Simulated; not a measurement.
**C on Nb(110): change of the work function**

Aim: the work function of Nb(110) at several coverages of C (hollow site), and the dipole that each adsorbate carries.

Method: plane-wave DFT, PBE, built-in PAW.

## Step 1: The structure

The cell holds 4 atoms: 4 Nb. Its edges and angles: a = 2.858 Å, b = 2.858 Å, c = 25.000 Å, α = 90.0°, β = 90.0°, γ = 70.5°. Vacuum lies along c.

## Step 2: The clean slab

The bare slab comes first, as the zero from which every change is counted. The two lowest layers are held at bulk places and the upper ones relax. The dipole correction removes the false field that a one-sided slab makes across the periodic vacuum, so each face gets a flat vacuum level of its own.

Contents of input.yaml:

```yaml
crystal:
  lattice:
    - [2.3334523779, -1.65, 0.0]
    - [2.3334523779, 1.65, 0.0]
    - [0.0, 0.0, 25.0003571337]
  atoms:
    - { symbol: Nb, position: [0.0, 0.0, 0.3599948573] }
    - { symbol: Nb, position: [0.5, 0.5, 0.4533316191] }
    - { symbol: Nb, position: [0.0, 0.0, 0.5466683809] }
    - { symbol: Nb, position: [0.5, 0.5, 0.6400051427] }
kpoints:
  mp_grid: { grid: [12, 12, 1] }
hamiltonian:
  xc: pbe
scf:
  occupations: { method: fermi_dirac, width: 0.1 }
  convergence: { dr2_threshold: 1.0e-08 }
efield:
  axis: 3
  dipole_correction: true
  ramp_position: 0.97
  ramp_width: 0.06
relax:
  f_tol: 0.02
  max_steps: 60
  constraints: [{ sites: [0, 1] }]
output:
  write_potential: true
  write_density: true
  volumetric_format: npy
```

Started as:

```sh
> dft run input.yaml --threads 4 --pin off --max-ram 16384MiB --backend cpu --events-out ev --progress --plain --runs-dir out
```

Numbers of over 12 decimals in the logs are rounded to 6 here.

The program printed:

```text
Engine: dft, aarch64-unknown-linux-gnu
Pseudopotentials: kind: paw
Pseudopotential: Nb, paw, valence charge 13, recommended cutoff 420 eV (normal), Nb.paw
Functional definition: PBE
  parameter kappa = 0.804
  parameter beta = 0.066725
  exchange = pbe_x(kappa = kappa, mu = beta*pi^2/3)
  correlation = pbe_c(beta = beta)
Crystal: 4 atoms, lattice volume = 192.513 Å³
Basis set: ecut = 420 eV, 3769 PW (Γ), exchange–correlation on 40×40×360 points (8 copies of the dense FFT grid, shifted against one another)
Bands: 32, of which v1, the nominal top of the filled ones, is band 26 counted from 1 (25 counted from 0)
Symmetry: 4 space group operations
k-points: 43 of 144
Non-local potential: Nb, projectors of the file, l = 0: 3, l = 1: 2, l = 2: 2, l = 3: 1
PAW form: soft (Blöchl's): semilocal exchange-correlation on the pseudo side does not see the compensation charge
PAW one-centre angular grid: Nb, 590 points (default); XC on 64 Gauss nodes
Initial density: superposition of atomic densities (neutral atoms: chi_scale 0, normalization atom), corrected by the library's trained network
Initial wavefunctions: pseudopotential atomic-orbital guess
Functional: x = pbe(κ = 0.804, μ = 0.219515), c = pbe(β = 0.066725)
SCF iter   1: F=—  HF=-18207.315250 eV  |F-HF|=—  |Δ(HF+E_count)|=         —  Δρ=9.75e-3  dr2=3.31e0  ethr=1.77e-3  p=0.000 e·Å  D=2.85e-14 V/Å  ΔV_dip=-0.00 eV  dr2_dipole=3.46e-7  V_vac-E_F(+/−)=4.87/4.87 eV  ⟨swp⟩=7.8  Hψ=6620  notcnv=0
efield: sawtooth ramp at fractional position 0.9700 (set: `efield.ramp_position`, or a place that a band, a saddle search or an elastic batch's reference lends), width 0.0600; the density the first Hamiltonian is built on has a dipole p = 0.000 e·Å; the dipole correction subtracts the counter field D = 2.85e-14 V/Å, which shifts the + side's vacuum level by -0.00 eV against the − side's; the planar-averaged density in the ramp window peaks in size at 3.8e-6 e/Å³
preconditioner: auto → LDOS  [metal: Δε(μ)=0.022 eV  Ē_g=3.353 eV  σ=0.100 eV  W_gap=0.06  n_scr=16 (ndim 8)  ℏωp=12.0 eV  f_vac=0.550  D(μ)=4.82/eV (n_scr^D=16)  β→1.0]
SCF iter   2: F=—  HF=-18207.212039 eV  |F-HF|=—  |Δ(HF+E_count)|=   1.03e-1  Δρ=3.07e-3  dr2=1.93e-1  ethr=1.77e-3  p=-0.000 e·Å  D=-8.90e-6 V/Å  ΔV_dip=0.00 eV  dr2_dipole=7.29e-7  V_vac-E_F(+/−)=4.49/4.49 eV  ⟨swp⟩=2.1  Hψ=1844  notcnv=0
SCF iter   3: F=—  HF=-18207.208754 eV  |F-HF|=—  |Δ(HF+E_count)|=   3.28e-3  Δρ=5.93e-4  dr2=5.77e-3  ethr=3.70e-4  p=-0.000 e·Å  D=-3.40e-6 V/Å  ΔV_dip=0.00 eV  dr2_dipole=4.10e-8  V_vac-E_F(+/−)=4.55/4.55 eV  ⟨swp⟩=1.2  Hψ=1387  notcnv=0
SCF iter   4: F=—  HF=-18207.208629 eV  |F-HF|=—  |Δ(HF+E_count)|=   1.26e-4  Δρ=1.54e-4  dr2=7.62e-5  ethr=1.11e-5  p=0.000 e·Å  D=1.34e-7 V/Å  ΔV_dip=-0.00 eV  dr2_dipole=3.51e-10  V_vac-E_F(+/−)=4.53/4.53 eV  ⟨swp⟩=2.0  Hψ=1725  notcnv=0
SCF iter   5: F=—  HF=-18207.208643 eV  |F-HF|=—  |Δ(HF+E_count)|=   1.47e-5  Δρ=3.90e-5  dr2=6.01e-6  ethr=1.46e-7  p=0.000 e·Å  D=1.81e-7 V/Å  ΔV_dip=-0.00 eV  dr2_dipole=6.51e-11  V_vac-E_F(+/−)=4.53/4.53 eV  ⟨swp⟩=2.6  Hψ=2386  notcnv=0
SCF iter   6: F=—  HF=-18207.208496 eV  |F-HF|=—  |Δ(HF+E_count)|=   1.47e-4  Δρ=1.47e-5  dr2=2.08e-6  ethr=1.16e-8  p=-0.000 e·Å  D=-1.62e-7 V/Å  ΔV_dip=0.00 eV  dr2_dipole=6.95e-12  V_vac-E_F(+/−)=4.53/4.53 eV  ⟨swp⟩=3.0  Hψ=2770  notcnv=0
SCF iter   7: F=—  HF=-18207.208496 eV  |F-HF|=—  |Δ(HF+E_count)|=   1.30e-7  Δρ=4.32e-6  dr2=5.36e-8  ethr=4.00e-9  p=-0.000 e·Å  D=-7.89e-8 V/Å  ΔV_dip=0.00 eV  dr2_dipole=7.06e-14  V_vac-E_F(+/−)=4.53/4.53 eV  ⟨swp⟩=2.1  Hψ=1842  notcnv=0
SCF iter   8: F=-18207.208496 eV  HF=-18207.208496 eV  |F-HF|=1.09e-8  |Δ(HF+E_count)|=   6.18e-8  Δρ=1.14e-6  dr2=3.94e-9  ethr=1.92e-11  p=-0.000 e·Å  D=-4.82e-8 V/Å  ΔV_dip=0.00 eV  dr2_dipole=6.75e-14  V_vac-E_F(+/−)=4.53/4.53 eV  ⟨swp⟩=10.7  Hψ=10041  notcnv=0
SCF 1 converged in 8 iterations: F = -18207.208496 eV  dr2 = 3.94e-9
  greatest PAW one-centre occupation: 0.998 electrons in one spin orbital (limit 2), on the Nb atom at site 1 (counted from 0), in its partial waves of l = 0
relax step   1: F+E_penalty+E_count = -18207.20849629 eV  Δ(F+E_penalty+E_count) = +0.000e0 eV  max|allowed force component| = 3.894e-1 eV/Å  Δτ_max = 0.0000 Å  (8 SCF iters, accepted)
Initial density: handed on by an earlier stage of this run
Initial wavefunctions: those handed on with the density
iter 1 solved again at ethr=8.91e-4 eV; its pass at ethr=3.10e-3 eV (dr2=4.63e-1 eV) is discarded
SCF iter   1: F=—  HF=-18207.238086 eV  |F-HF|=—  |Δ(HF+E_count)|=         —  Δρ=7.19e-3  dr2=5.38e-1  ethr=8.91e-4  p=0.000 e·Å  D=2.41e-7 V/Å  ΔV_dip=-0.00 eV  dr2_dipole=3.75e-2  V_vac-E_F(+/−)=4.55/4.55 eV  ⟨swp⟩=1.5  Hψ=5041  notcnv=0
efield: sawtooth ramp at fractional position 0.9700 (set: `efield.ramp_position`, or a place that a band, a saddle search or an elastic batch's reference lends), width 0.0600; the density the first Hamiltonian is built on has a dipole p = 0.000 e·Å; the dipole correction subtracts the counter field D = 2.41e-7 V/Å, which shifts the + side's vacuum level by -0.00 eV against the − side's; the planar-averaged density in the ramp window peaks in size at 1.7e-6 e/Å³
eigensolver tolerance schedule calibrated: the retry pair's looser diagonalisation under-reported the residual by θ = 0.14 (0.26/decade); ethr = c·dr2/N_el runs at the constant in force after the calibration composes with the one it found (an armed cap, an earlier calibration), c = 1.5e-2
preconditioner: auto → LDOS  [metal: Δε(μ)=0.018 eV  Ē_g=3.370 eV  σ=0.100 eV  W_gap=0.04  n_scr=16 (ndim 8)  ℏωp=12.0 eV  f_vac=0.554  D(μ)=5.21/eV (n_scr^D=16)  β→1.0]
SCF iter   2: F=—  HF=-18207.209043 eV  |F-HF|=—  |Δ(HF+E_count)|=   2.90e-2  Δρ=3.22e-3  dr2=5.71e-2  ethr=1.58e-4  p=0.007 e·Å  D=6.44e-3 V/Å  ΔV_dip=-0.16 eV  dr2_dipole=5.95e-4  V_vac-E_F(+/−)=4.37/4.53 eV  ⟨swp⟩=3.3  Hψ=2989  notcnv=0
SCF iter   3: F=—  HF=-18207.204924 eV  |F-HF|=—  |Δ(HF+E_count)|=   4.12e-3  Δρ=1.43e-3  dr2=1.52e-2  ethr=1.68e-5  p=0.003 e·Å  D=2.81e-3 V/Å  ΔV_dip=-0.07 eV  dr2_dipole=7.68e-6  V_vac-E_F(+/−)=4.46/4.54 eV  ⟨swp⟩=3.1  Hψ=2994  notcnv=0
SCF iter   4: F=—  HF=-18207.202553 eV  |F-HF|=—  |Δ(HF+E_count)|=   2.37e-3  Δρ=3.42e-4  dr2=7.98e-4  ethr=4.45e-6  p=0.004 e·Å  D=3.39e-3 V/Å  ΔV_dip=-0.08 eV  dr2_dipole=2.67e-7  V_vac-E_F(+/−)=4.44/4.53 eV  ⟨swp⟩=2.6  Hψ=2412  notcnv=0
SCF iter   5: F=—  HF=-18207.202529 eV  |F-HF|=—  |Δ(HF+E_count)|=   2.35e-5  Δρ=9.09e-5  dr2=2.93e-5  ethr=2.34e-7  p=0.004 e·Å  D=3.58e-3 V/Å  ΔV_dip=-0.09 eV  dr2_dipole=4.90e-7  V_vac-E_F(+/−)=4.44/4.53 eV  ⟨swp⟩=3.2  Hψ=2733  notcnv=0
SCF iter   6: F=—  HF=-18207.202389 eV  |F-HF|=—  |Δ(HF+E_count)|=   1.40e-4  Δρ=2.49e-5  dr2=4.44e-6  ethr=8.60e-9  p=0.004 e·Å  D=3.50e-3 V/Å  ΔV_dip=-0.09 eV  dr2_dipole=1.74e-6  V_vac-E_F(+/−)=4.44/4.53 eV  ⟨swp⟩=3.0  Hψ=2702  notcnv=0
SCF iter   7: F=—  HF=-18207.202390 eV  |F-HF|=—  |Δ(HF+E_count)|=   4.75e-7  Δρ=7.49e-6  dr2=1.67e-7  ethr=1.30e-9  p=0.004 e·Å  D=3.50e-3 V/Å  ΔV_dip=-0.09 eV  dr2_dipole=3.59e-9  V_vac-E_F(+/−)=4.44/4.53 eV  ⟨swp⟩=2.7  Hψ=2651  notcnv=0
SCF iter   8: F=-18207.202390 eV  HF=-18207.202390 eV  |F-HF|=1.21e-8  |Δ(HF+E_count)|=   1.49e-7  Δρ=1.97e-6  dr2=9.33e-9  ethr=2.94e-12  p=0.004 e·Å  D=3.48e-3 V/Å  ΔV_dip=-0.09 eV  dr2_dipole=2.89e-9  V_vac-E_F(+/−)=4.44/4.53 eV  ⟨swp⟩=8.0  Hψ=10634  notcnv=0
SCF 2 converged in 8 iterations: F = -18207.202390 eV  dr2 = 9.33e-9
  greatest PAW one-centre occupation: 0.998 electrons in one spin orbital (limit 2), on the Nb atom at site 2 (counted from 0), in its partial waves of l = 0
relax step   2: F+E_penalty+E_count = -18207.20238996 eV  Δ(F+E_penalty+E_count) = +6.106e-3 eV  max|allowed force component| = 5.460e-1 eV/Å  Δτ_max = 0.1121 Å  (8 SCF iters, rejected (line search))
SCF iter   1: F=—  HF=-18207.232312 eV  |F-HF|=—  |Δ(HF+E_count)|=         —  Δρ=3.81e-3  dr2=1.71e-1  ethr=2.81e-3  p=0.004 e·Å  D=3.48e-3 V/Å  ΔV_dip=-0.09 eV  dr2_dipole=1.74e-2  V_vac-E_F(+/−)=4.43/4.51 eV  ⟨swp⟩=3.3  Hψ=2664  notcnv=0
efield: sawtooth ramp at fractional position 0.9700 (set: `efield.ramp_position`, or a place that a band, a saddle search or an elastic batch's reference lends), width 0.0600; the density the first Hamiltonian is built on has a dipole p = 0.004 e·Å; the dipole correction subtracts the counter field D = 3.48e-3 V/Å, which shifts the + side's vacuum level by -0.09 eV against the − side's; the planar-averaged density in the ramp window peaks in size at 6.3e-7 e/Å³
preconditioner: auto → LDOS  [metal: Δε(μ)=0.008 eV  Ē_g=3.319 eV  σ=0.100 eV  W_gap=0.02  n_scr=16 (ndim 8)  ℏωp=12.0 eV  f_vac=0.550  D(μ)=5.23/eV (n_scr^D=16)  β→1.0]
SCF iter   2: F=—  HF=-18207.224856 eV  |F-HF|=—  |Δ(HF+E_count)|=   7.46e-3  Δρ=1.60e-3  dr2=1.23e-2  ethr=3.28e-4  p=0.001 e·Å  D=6.92e-4 V/Å  ΔV_dip=-0.02 eV  dr2_dipole=1.65e-4  V_vac-E_F(+/−)=4.51/4.53 eV  ⟨swp⟩=2.0  Hψ=2164  notcnv=0
SCF iter   3: F=—  HF=-18207.224244 eV  |F-HF|=—  |Δ(HF+E_count)|=   6.13e-4  Δρ=7.77e-4  dr2=4.90e-3  ethr=2.36e-5  p=0.002 e·Å  D=2.17e-3 V/Å  ΔV_dip=-0.05 eV  dr2_dipole=2.59e-4  V_vac-E_F(+/−)=4.47/4.53 eV  ⟨swp⟩=3.0  Hψ=2617  notcnv=0
SCF iter   4: F=—  HF=-18207.223479 eV  |F-HF|=—  |Δ(HF+E_count)|=   7.65e-4  Δρ=1.96e-4  dr2=2.48e-4  ethr=9.42e-6  p=0.002 e·Å  D=1.60e-3 V/Å  ΔV_dip=-0.04 eV  dr2_dipole=3.10e-5  V_vac-E_F(+/−)=4.49/4.53 eV  ⟨swp⟩=2.2  Hψ=1964  notcnv=0
SCF iter   5: F=—  HF=-18207.223472 eV  |F-HF|=—  |Δ(HF+E_count)|=   6.98e-6  Δρ=5.31e-5  dr2=1.59e-5  ethr=4.77e-7  p=0.001 e·Å  D=1.41e-3 V/Å  ΔV_dip=-0.04 eV  dr2_dipole=1.61e-7  V_vac-E_F(+/−)=4.49/4.53 eV  ⟨swp⟩=2.1  Hψ=1981  notcnv=0
SCF iter   6: F=—  HF=-18207.223476 eV  |F-HF|=—  |Δ(HF+E_count)|=   4.05e-6  Δρ=1.30e-5  dr2=6.58e-7  ethr=3.06e-8  p=0.002 e·Å  D=1.41e-3 V/Å  ΔV_dip=-0.04 eV  dr2_dipole=8.08e-8  V_vac-E_F(+/−)=4.49/4.53 eV  ⟨swp⟩=2.4  Hψ=2238  notcnv=0
SCF iter   7: F=—  HF=-18207.223328 eV  |F-HF|=—  |Δ(HF+E_count)|=   1.48e-4  Δρ=4.71e-6  dr2=9.91e-8  ethr=1.27e-9  p=0.001 e·Å  D=1.40e-3 V/Å  ΔV_dip=-0.04 eV  dr2_dipole=1.72e-8  V_vac-E_F(+/−)=4.49/4.53 eV  ⟨swp⟩=3.0  Hψ=2706  notcnv=0
SCF iter   8: F=-18207.223328 eV  HF=-18207.223328 eV  |F-HF|=7.40e-9  |Δ(HF+E_count)|=   5.84e-8  Δρ=1.53e-6  dr2=8.89e-9  ethr=1.92e-11  p=0.001 e·Å  D=1.41e-3 V/Å  ΔV_dip=-0.04 eV  dr2_dipole=7.79e-10  V_vac-E_F(+/−)=4.49/4.53 eV  ⟨swp⟩=8.6  Hψ=10247  notcnv=0
SCF 3 converged in 8 iterations: F = -18207.223328 eV  dr2 = 8.89e-9
relax step   3: F+E_penalty+E_count = -18207.22332794 eV  Δ(F+E_penalty+E_count) = -1.483e-2 eV  max|allowed force component| = 4.453e-3 eV/Å  Δτ_max = 0.0537 Å  (8 SCF iters, accepted)
NSCF: frozen V_eff on 43 k-points
the search or the solves at the SCF's close seem to have found levels that the self-consistency loop had missed (the run counts 1). By its estimate they hold under 1e-12 electrons; where the run keeps them, the occupations were computed again with them
WARN: The output density's exchange-correlation potential varies sharply where the density is thin. Do not read a vacuum level from v_tot or v_xc, or from such a field of the output density. On a cell that repeats whose density bears no net charge and no dipole along the vacuum's axis use v_es (v_loc + v_h of the components); under efield.dipole_correction with no amplitude use v_es + v_field, which holds any externa [...]
SCF converged after 8 iterations
Free energy (F): -18207.223328 eV
Harris-Foulkes:  -18207.223328 eV  (|F-HF|=7.40e-9)
Internal energy: -18207.049194 eV  (E = F + TS)
E sigma→0 (E₀):  -18207.136261 eV
Entropy (-TS):   -0.174134 eV (-43.533 meV/atom)
Fermi energy:    4.006922 eV
Dipole field:    D = 0.001448 V/Å  (p = 0.001540 e·Å, saw-weighted, corrected)
Work function:   Φ+ = 4.4924 eV   Φ− = 4.5286 eV
Levels:          The Fermi level and band energies are counted from a zero that moves with the ramp; work functions are not
--- Per-component energies (eV) ---
  E_band       = -991.310328
  E_kinetic    = 1574.965990
  E_local      = -56308.310229  (includes V_loc(G=0)·N_el)
  E_nonlocal   = 481.684187
  E_hartree    = 27269.689687
  E_xc         = -699.311284
  E_vxc        = -847.940007  (∫ρ·V_xc dr)
  E_paw        = -12294.007992  (= ΣΔE_a)
  E_vpaw       = -431.089472  (= ΣTr[D̂ρ^β])
  E_aug_tail   = 0.000027  (compensation charges beyond the density's cutoff)
  E_efield     = 0.000001  (sawtooth field / dipole correction)
  E_vefield    = 0.000464  (∫n·V_field dr)
  E_ewald      = 21768.240419
  E_smearing   = -0.174134  (= −TS)
  E_closure    = -0.000000  (closes the sum)
  Σ components = -18207.223328   (vs F -18207.223328, Δ=0.00e0)
--- Forces (eV/Å), atoms counted from 1 ---
  atom   1  Nb     0.00000000     0.00000000     0.34062080
  atom   2  Nb     0.00000000     0.00000000    -0.33312820
  atom   3  Nb     0.00000000     0.00000000    -0.00306116
  atom   4  Nb     0.00000000     0.00000000    -0.00445260
  max |Σ_I F_I| component: 2.12e-5 eV/Å
--- Band table (eV; the first three rows and the last of 43) ---
  k-point 0: bands = [... 22 lower, 3.4466, 3.5123, 3.6764, 4.0611, 4.1727, 4.6389, 4.6520, 5.6784, ... 2 higher]
  k-point 1: bands = [... 22 lower, 3.4048, 3.4548, 3.6401, 4.0028, 4.2565, 4.3791, 4.7400, 5.2644, ... 2 higher]
  k-point 2: bands = [... 22 lower, 3.1785, 3.3530, 3.5747, 3.7357, 3.8698, 4.4583, 4.7888, 5.0334, ... 2 higher]
  k-point 42: bands = [... 22 lower, 2.6735, 3.3174, 3.8761, 5.5518, 5.7661, 6.0386, 6.2753, 6.6835, ... 2 higher]
--- Relaxed structure (3 steps of the walk, 2 accepted, 0 SCFs on fresh bases) ---
  F+E_penalty+E_count = -18207.22332794 eV   max|allowed force component| = 4.453e-3 eV/Å
  atoms:
    - { symbol: Nb, position: [0.0, 0.0, 0.359995] }
    - { symbol: Nb, position: [0.5, 0.5, 0.4533316191] }
    - { symbol: Nb, position: [0.0, 0.0, 0.547835] }
    - { symbol: Nb, position: [0.5, 0.5, 0.637856] }
```

Elapsed: 19 s, on 4 threads of Arm Neoverse V1, shared host; peak memory 0.56 GiB.

The steps of the relaxation:

```csv
step,energy less that of the first step (eV),largest force component (eV/Å)
1,0.0000,0.3894
2,0.0061,0.5460
3,-0.0148,0.0045
```

Relaxation step 2 was tried and not accepted.

The run keeps the 4 symmetry operations that it works with, so distortions that break them were not tested.

The atoms that moved most (Å):

```csv
atom,dx,dy,dz,length
Nb4,0.000,0.000,-0.054,0.054
Nb3,0.000,0.000,0.029,0.029
```

The relaxed structure:

```xyz
4
Lattice="2.3335 -1.6500 0.0000 2.3335 1.6500 0.0000 0.0000 0.0000 25.0004" Properties=species:S:1:pos:R:3
Nb    0.0000    0.0000    9.0000
Nb    2.3335    0.0000   11.3335
Nb    0.0000    0.0000   13.6961
Nb    2.3335    0.0000   15.9466
```

This step gave:

| Item | Value |
| --- | --- |
| energy at zero smearing | -18207.1363 eV |
| work function, upper face | 4.492 eV |
| work function, lower face | 4.529 eV |
| dipole along the normal | 0.001540 e·Å |
| step between the vacuum levels | -0.03620 eV |

Running mean over 2.333 Å of the planar mean; the ramp of the sawtooth is left out. Table of electron's electrostatic potential energy less the Fermi level by z:

```
z (Å)  electron's electrostatic potential energy less the Fermi level (eV)
  3.5                                                                 4.53
  4.0                                                                 4.53
  4.5                                                                 4.52
  5.0                                                                 4.51
  5.5                                                                 4.47
  6.0                                                                 4.34
  6.5                                                                 3.95
  7.0                                                                 2.78
  7.5                                                               -0.525
  8.0                                                                -5.88
  8.5                                                                -9.88
  9.0                                                                -11.0
  9.5                                                                -11.1
 10.0                                                                -11.0
 10.5                                                                -10.9
 11.0                                                                -10.9
 11.5                                                                -10.9
 12.0                                                                -10.8
 12.5                                                                -10.6
 13.0                                                                -10.7
 13.5                                                                -10.9
 14.0                                                                -11.2
 14.5                                                                -11.7
 15.0                                                                -11.8
 15.5                                                                -11.5
 16.0                                                                -11.1
 16.5                                                                -9.62
 17.0                                                                -5.33
 17.5                                                              -0.0576
 18.0                                                                 2.95
 18.5                                                                 3.98
 19.0                                                                 4.33
 19.5                                                                 4.44
 20.0                                                                 4.48
 20.5                                                                 4.49
 21.0                                                                 4.49
 21.5                                                                 4.49
```

The relaxation took 3 steps and lowered the energy by 0.015 eV; the largest force on the free atoms ends at 0.0045 eV/Å.

The work function of the upper face is 4.49 eV.

(Continued in part 2 of 4.)

[Logs are printed without paths, hosts, clocks, repeated set-up lines and the standing remarks that a program may print on its own settings, such as how far it seeks lower states.]

[Hosts, paths, dates, database ids (printed as entryN), source tags and the programs' standing remarks are cut or masked in the printed files.]

[Maps of the electrostatic potential energy from the program leave out the sawtooth potential of an applied field or a dipole correction, so their vacuum need not be flat; planar profiles and work functions include it.]
